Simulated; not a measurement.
## F-CC-F chair bilayer (AB) in a perpendicular field

Wanted: the out-of-plane response of the F-CC-F chair bilayer (AB). A positive field points along +c.

Main program and level: unnamed code; plane-wave DFT, PBE-D3(BJ), built-in PAW (set soft_1); PAW set soft_1, in the first sound run; inputs show where later runs differ.

Most raw output is cut from this account.

In doubt: Bader basins on short bonds can need a finer grid (steps 3, 8), which would bear on Bader charges.

## 1. Starting point

The cell holds 8 atoms: 4 F and 4 C. Cell: a = 2.508 Å, b = 2.508 Å, c = 49.033 Å, α = 90.0°, β = 90.0°, γ = 120.0°. Regions: layer 1: F-CC-F chair, 4 atoms (2 F and 2 C); layer 2: F-CC-F chair, 4 atoms (2 F and 2 C). Vacuum lies along c.

As a file:

```cif
data_structure
_symmetry_space_group_name_H-M 'P 1'
_symmetry_Int_Tables_number 1
_cell_length_a 2.5080
_cell_length_b 2.5080
_cell_length_c 49.0333
_cell_angle_alpha 90.000
_cell_angle_beta 90.000
_cell_angle_gamma 120.000
_cell_volume 267.10
loop_
_atom_site_label
_atom_site_type_symbol
_atom_site_fract_x
_atom_site_fract_y
_atom_site_fract_z
_atom_site_occupancy
F1 F 0.66667 0.33333 0.40789 1
C2 C 0.66667 0.33333 0.43501 1
C3 C 0.33333 0.66667 0.44534 1
F4 F 0.33333 0.66667 0.47247 1
F5 F 0.00000 0.00000 0.52753 1
C6 C 0.00000 0.00000 0.55466 1
C7 C 0.66667 0.33333 0.56499 1
F8 F 0.66667 0.33333 0.59211 1
```

## 2. Relaxing the slab

The starting cell is a guess, so the in-plane lattice and the atoms are relaxed first, with the slab cut off from its images along the normal.

input.yaml

```yaml
crystal:
  lattice:
    - [2.508, 0.0, 0.0]
    - [-1.254, 2.1719917127, 0.0]
    - [0.0, 0.0, 49.0333333347]
  atoms:
    - { symbol: F, position: [0.6666666667, 0.3333333333, 0.407885792] }
    - { symbol: C, position: [0.6666666667, 0.3333333333, 0.4350101972] }
    - { symbol: C, position: [0.3333333333, 0.6666666667, 0.4453433039] }
    - { symbol: F, position: [0.3333333333, 0.6666666667, 0.4724677091] }
    - { symbol: F, position: [0.0, 0.0, 0.5275322909] }
    - { symbol: C, position: [0.0, 0.0, 0.5546566961] }
    - { symbol: C, position: [0.6666666667, 0.3333333333, 0.5649898028] }
    - { symbol: F, position: [0.6666666667, 0.3333333333, 0.592114208] }
  periodic: [true, true, false]
kpoints:
  mp_grid: { grid: [18, 18, 1] }
hamiltonian:
  xc: pbe
  dispersion: d3bj
  pseudopotentials: { kind: paw, paw: { folder: soft_1 } }
scf:
  occupations: { method: fermi_dirac, width: 0.05 }
  convergence: { dr2_threshold: 1.0e-09 }
relax:
  f_tol: 0.004
  max_steps: 90
  cell: {}
output:
  write_potential: true
  write_density: true
  volumetric_format: npy
```

On the command line:

```bash
> dft run input.yaml --threads 4 --pin off --max-ram 6144MiB --backend cpu --events-out ev --progress --plain --runs-dir out
```

Wall time 54 s (4 threads of Arm Neoverse V2, shared host); peak memory 0.75 GiB; 3.3 min of CPU time.

The steps of the relaxation:

```
step  energy less that of the first step (eV)  largest force component (eV/Å)  volume (Å³)
   1                                   0.0000                          1.7942       267.10
   2                                  -0.3078                          0.8442       278.99
   3                                  -0.3610                          0.1444       284.25
   4                                  -0.3609                          0.0272       285.56
   5                                  -0.3614                          0.0067       285.24
   6                                  -0.3614                          0.0059       285.19
   7                                  -0.3614                          0.0001       285.21
  8*                                  -0.3941                          0.0025       285.21
   9                                  -0.3938                          0.0018       286.48
  10                                  -0.3937                          0.0004       286.55
 11*                                  -0.3952                          0.0003       286.55
```

Relaxation steps marked * repeat the geometry before them on a plane-wave basis chosen anew for their cell, so energy and pressure can jump there.

Forces are held to the 12 operations that the run works with; a distortion that breaks them can't arise in this run.

```
cell as run  before  after  change
      a (Å)   2.508  2.598  +3.6 %
      b (Å)   2.508  2.598  +3.6 %
```

The atoms that moved most (Å, along periodic axes as changes of fractional coordinates times the final cell, across vacuum about the mean position):

```
atom     dx     dy      dz  length
  F8  0.000  0.000   0.071   0.071
  F1  0.000  0.000  -0.071   0.071
  C6  0.000  0.000   0.043   0.043
  C3  0.000  0.000  -0.043   0.043
  C2  0.000  0.000  -0.028   0.028
  C7  0.000  0.000   0.028   0.028
```

This step gave:

* gap on the k-mesh: 3.085 eV

The lattice constant a goes from 2.508 to 2.598 Å.

## 3. Single point, field 0

A sawtooth potential applies the field, turning back in the middle of the vacuum. With the dipole correction the typed value is the field outside the slab. The induced dipole is small, so the SCF threshold is tight.

The cell differs from the one that the last finished run ended in (c 49.033 → 27.175 Å).

input.yaml

```yaml
crystal:
  lattice:
    - [2.5977039664, 0.0, 0.0]
    - [-1.2988519832, 2.2496776264, 0.0]
    - [0.0, 0.0, 27.1745846141]
  atoms:
    - { symbol: F, position: [0.6666666667, 0.3333333333, 0.331191815] }
    - { symbol: C, position: [0.6666666667, 0.3333333333, 0.3816914774] }
    - { symbol: C, position: [0.3333333333, 0.6666666667, 0.3997923801] }
    - { symbol: F, position: [0.3333333333, 0.6666666667, 0.4502808571] }
    - { symbol: F, position: [0.0, 0.0, 0.5497191429] }
    - { symbol: C, position: [0.0, 0.0, 0.6002076199] }
    - { symbol: C, position: [0.6666666667, 0.3333333333, 0.6183085226] }
    - { symbol: F, position: [0.6666666667, 0.3333333333, 0.668808185] }
kpoints:
  mp_grid: { grid: [24, 24, 1] }
  band_path:
    path: [[0, 0, 0], [0.5, 0, 0], [0.33333333, 0.33333333, 0], [0, 0, 0]]
    npoints: 16
hamiltonian:
  xc: pbe
  dispersion: d3bj
  pseudopotentials: { kind: paw, paw: { folder: soft_1 } }
scf:
  occupations: { method: fermi_dirac, width: 0.02585 }
  convergence: { dr2_threshold: 1.0e-10 }
efield:
  axis: 3
  dipole_correction: true
  ramp_position: 0.97
  ramp_width: 0.06
  amplitude: 0
output:
  dos: { projected: true, e_range: [-6, 5] }
  bader: true
  write_potential: true
  write_density: true
  volumetric_format: npy
  elf: true
```

The job ended after 28 s (4 threads; peak memory 0.61 GiB; 1.9 min of CPU time).

This step gave:

| Item | Value |
| --- | --- |
| dipole along the normal | -2.65e-7 e·Å |
| gap along the path | 3.085 eV |
| smallest direct gap along the path | 3.085 eV |
| ionisation energy, upper face | 7.703 eV |
| electron affinity, upper face | 4.618 eV |
| gap, the smaller of path and mesh | 3.085 eV |

Running mean over a fixed 2.7 Å (it still follows the layers) of the planar mean; the ramp of the sawtooth is left out. Table of electron's electrostatic potential energy less the Fermi level by z:

```
z (Å)  electron's electrostatic potential energy less the Fermi level (eV)
  3.5                                                                 6.14
  4.0                                                                 6.14
  4.5                                                                 6.14
  5.0                                                                 6.14
  5.5                                                                 6.14
  6.0                                                                 6.14
  6.5                                                                 6.12
  7.0                                                                 5.99
  7.5                                                                 4.75
  8.0                                                                 2.55
  8.5                                                                0.774
  9.0                                                                -2.50
  9.5                                                                -7.17
 10.0                                                                -9.96
 10.5                                                                -9.73
 11.0                                                                -9.99
 11.5                                                                -8.96
 12.0                                                                -4.70
 12.5                                                               -0.533
 13.0                                                                 1.45
 13.5                                                                 2.04
 14.0                                                                 1.76
 14.5                                                                0.415
 15.0                                                                -3.05
 15.5                                                                -7.69
 16.0                                                                -10.1
 16.5                                                                -9.71
 17.0                                                                -10.0
 17.5                                                                -8.54
 18.0                                                                -4.09
 18.5                                                               -0.116
 19.0                                                                 1.88
 19.5                                                                 4.00
 20.0                                                                 5.76
 20.5                                                                 6.11
 21.0                                                                 6.14
 21.5                                                                 6.14
 22.0                                                                 6.14
 22.5                                                                 6.14
 23.0                                                                 6.14
 23.5                                                                 6.14
 24.0                                                                 6.14
```

The density of states has structure finer than the step of the table below, so its rows give means over 0.5 eV, whole bins alone (the curve runs from -6 to 3.51 eV). Peaks (eV: height): -5.53: 14.9, -5.15: 13.3, -3.02: 4.46.

The density of states by energy, zero at the Fermi level of the run, which the smearing sets inside the gap; means over each step:

```
energy (eV)  density of states (states/eV a cell)
       -5.5                                  6.82
       -5.0                                  7.83
       -4.5                                  2.46
       -4.0                                  1.92
       -3.5                                  2.20
       -3.0                                  2.98
       -2.5                                  1.61
       -2.0                                  1.03
       -1.5                                 0.262
       -1.0                                     0
       -0.5                                     0
        0.0                                     0
        0.5                                     0
        1.0                                     0
        1.5                                0.0528
        2.0                                 0.296
        2.5                                 0.454
        3.0                                 0.670
```

Projected DOS per atom over height of the atomic layer and energy from the Fermi level. Layers: F C C F F C C F from below.

Values in states/eV, 22 rows by 8 columns, each cell a mean:
```
0.07 0.15 0.15 0.07 0.07 0.15 0.15 0.07
0.05 0.10 0.10 0.05 0.05 0.10 0.10 0.05
0.04 0.07 0.07 0.04 0.04 0.07 0.07 0.04
0.03 0.05 0.05 0.03 0.03 0.05 0.05 0.03
0.01 0.01 0.01 0.01 0.01 0.01 0.01 0.01
0.00 0.00 0.00 0.00 0.00 0.00 0.00 0.00
0.00 0.00 0.00 0.00 0.00 0.00 0.00 0.00
0.00 0.00 0.00 0.00 0.00 0.00 0.00 0.00
0.00 0.00 0.00 0.00 0.00 0.00 0.00 0.00
0.00 0.00 0.00 0.00 0.00 0.00 0.00 0.00
0.00 0.00 0.00 0.00 0.00 0.00 0.00 0.00
0.02 0.02 0.02 0.02 0.02 0.02 0.02 0.02
0.11 0.13 0.13 0.11 0.11 0.13 0.13 0.11
0.18 0.15 0.15 0.18 0.18 0.15 0.15 0.18
0.36 0.21 0.21 0.36 0.36 0.21 0.21 0.36
0.50 0.22 0.22 0.50 0.50 0.22 0.22 0.50
0.39 0.13 0.13 0.38 0.38 0.13 0.13 0.39
0.37 0.10 0.10 0.37 0.37 0.10 0.10 0.37
0.46 0.08 0.08 0.46 0.46 0.08 0.08 0.46
1.62 0.13 0.13 1.62 1.62 0.13 0.13 1.62
2.00 0.19 0.19 2.00 2.00 0.19 0.19 2.00
0.70 0.11 0.11 0.69 0.69 0.11 0.11 0.70
```
Columns: height of the atomic layer (Å) from 9 to 18.2 (not evenly spaced); rows upwards: energy from the Fermi level (eV) from -5.96 to 3.49.

The electronic bands at the labelled points (eV, zero at the Fermi level of the run, which the smearing sets inside the gap):

```
  point  band 19  band 20  band 21  band 22  band 23  band 24  band 25  band 26
      Γ    -1.57    -1.57    -1.56    -1.56     1.52     1.79     5.84     5.84
halfway    -4.06    -4.01    -2.48    -2.46     3.20     3.34     6.19     6.35
      M    -5.14    -5.12    -3.01    -2.98     3.88     3.90     7.11     7.28
halfway    -5.28    -5.25    -3.76    -3.75     5.79     5.85     7.53     7.62
      K    -5.23    -5.17    -4.57    -4.57     7.36     7.36     7.36     7.37
halfway    -4.09    -4.03    -3.09    -3.08     4.02     4.18     7.23     7.31
      Γ    -1.57    -1.57    -1.56    -1.56     1.52     1.79     5.84     5.84
```

Valence density in the ca plane at fractional y = 0.333, with atoms of F and C within 0.2 Å of it. It is the smooth field of the valence electrons, not physical close to the nuclei.

Values in units of 1e0 e/Å³, 5 rows by 16 columns, each cell a mean:
```
0.0 0.0 0.0 0.0 0.0 0.0 0.2 3.0 1.1 0.8 0.1 0.1 0.0 0.2 0.5 1.2
0.0 0.0 0.0 0.0 0.0 0.0 0.4 8.1 1.7 0.9 0.1 0.0 0.0 0.1 0.6 1.6
0.0 0.0 0.0 0.0 0.0 0.0 0.2 2.7 1.0 0.8 0.2 0.1 0.0 0.2 0.5 1.1
0.0 0.0 0.0 0.0 0.0 0.0 0.0 0.2 0.4 0.6 0.6 0.2 0.1 0.5 0.5 0.5
0.0 0.0 0.0 0.0 0.0 0.0 0.0 0.2 0.4 0.6 0.5 0.2 0.1 0.6 0.5 0.5
```
Columns run along c (16.0 Å, from fractional 0.06 to 0.65 of the cell), rows up along a (2.6 Å). Atoms in or near the plane, at fractional coordinates: F at (0.33, 0.67), C at (0.38, 0.67), C at (0.62, 0.67).

ELF in the ca plane at fractional y = 0.333, with atoms of F and C within 0.2 Å of it. It is the smooth field of the valence electrons, not physical close to the nuclei.

Ten even steps from '0' (0.00) to '9' (0.83), each cell a mean:
```
00000000000000000269984599611321000232138974
00000000000000000379888446510000000000026536
00000000000000000379779304410000000000025217
00000000000000000279987567510110000010027756
00000000000000000158973599612442000343138984
00000000000000000012321378525874002687337861
00000000000000000000000267526985002798436751
00000000000000000024531488524774002576337972
```
Columns run along c (16.0 Å, from fractional 0.06 to 0.65 of the cell), rows up along a (2.6 Å). Atoms in or near the plane, at fractional coordinates: F at (0.33, 0.67), C at (0.38, 0.67), C at (0.62, 0.67).

Electrostatic potential energy in the ca plane at fractional y = 0.333, with atoms of F and C within 0.2 Å of it. With pseudopotentials it is smooth inside the atoms' cores, unlike the true potential.

Ten even steps from '0' (-49 eV) to '9' (5 eV), each cell a mean:
```
99999999999999999997567545889999999999987446
99999999999999999983114102789999999999985003
99999999999999999982003000689999999999983001
99999999999999999994225203789999999999985114
99999999999999999998678656789999999999987657
99999999999999999999998877788899999998887788
99999999999999999999999877788899999988876788
99999999999999999999998877789999999998887778
```
Columns run along c (16.0 Å, from fractional 0.06 to 0.65 of the cell; values clipped at the 3rd and 97th percentile), rows up along a (2.6 Å). Atoms in or near the plane, at fractional coordinates: F at (0.33, 0.67), C at (0.38, 0.67), C at (0.62, 0.67).

The gap is 3.08 eV, with the valence edge 7.70 eV and the conduction edge 4.62 eV under the upper vacuum level.

## 4. Single point, field 0.1 V/Å

input.yaml: that of step 3 with these lines changed.

```diff
@@ -29,8 +29,6 @@
   dipole_correction: true
-  ramp_position: 0.97
-  ramp_width: 0.06
-  amplitude: 0
+  ramp_position: 0.9363
+  ramp_width: 0.1273
+  amplitude: 0.1
 output:
-  dos: { projected: true, e_range: [-6, 5] }
-  bader: true
   write_potential: true
@@ -38,2 +36 @@
   volumetric_format: npy
-  elf: true
```

Run time: 13 s. Hardware: 4 threads; peak memory 0.57 GiB.

The dipole is 0.0223 e·Å, and the gap 2.913 eV.

## 5. Atoms held, field -0.1 V/Å

input.yaml: that of step 4 with these lines changed.

```diff
@@ -31,3 +31,3 @@
   ramp_width: 0.1273
-  amplitude: 0.1
+  amplitude: -0.1
 output:
```

Run time: 13 s. Hardware: 4 threads; peak memory 0.58 GiB; 49 s of CPU time.

The dipole is -0.0223 e·Å, and the gap 2.913 eV.

## 6. Single point, field 0.2 V/Å

input.yaml: that of step 5 with these lines changed.

```diff
@@ -31,3 +31,3 @@
   ramp_width: 0.1273
-  amplitude: -0.1
+  amplitude: 0.2
 output:
```

Wall time 13 s (4 threads); peak memory 0.58 GiB; 51 s of CPU time.

The dipole is 0.0445 e·Å, and the gap 2.686 eV.

## 7. Atoms held, field -0.2 V/Å

input.yaml: that of step 6 with these lines changed.

```diff
@@ -31,3 +31,3 @@
   ramp_width: 0.1273
-  amplitude: 0.2
+  amplitude: -0.2
 output:
```

The job ended after 12 s (4 threads; peak memory 0.58 GiB).

The dipole is -0.0445 e·Å, and the gap 2.686 eV.

## 8. Single point, field 0.35 V/Å

input.yaml: that of step 7 with these lines changed.

```diff
@@ -29,6 +29,8 @@
   dipole_correction: true
-  ramp_position: 0.9363
-  ramp_width: 0.1273
-  amplitude: -0.2
+  ramp_position: 0.9148
+  ramp_width: 0.1704
+  amplitude: 0.35
 output:
+  dos: { projected: true, e_range: [-6, 5] }
+  bader: true
   write_potential: true
@@ -36 +38,2 @@
   volumetric_format: npy
+  elf: true
```

Elapsed: 29 s, on 4 threads; peak memory 0.58 GiB; 1.9 min of CPU time.

The dipole is 0.0780 e·Å, and the gap 2.321 eV.

(Part 1 of 2 ends here.)

[Logs are printed without paths, hosts, clocks, repeated set-up lines and the standing remarks that a program may print on its own settings, such as how far it seeks lower states.]

[Hosts, paths, dates, database ids (printed as entryN), source tags and the programs' standing remarks are cut or masked in the printed files.]

[Maps of the electrostatic potential energy from the program leave out the sawtooth potential of an applied field or a dipole correction, so their vacuum need not be flat; planar profiles and work functions include it.]
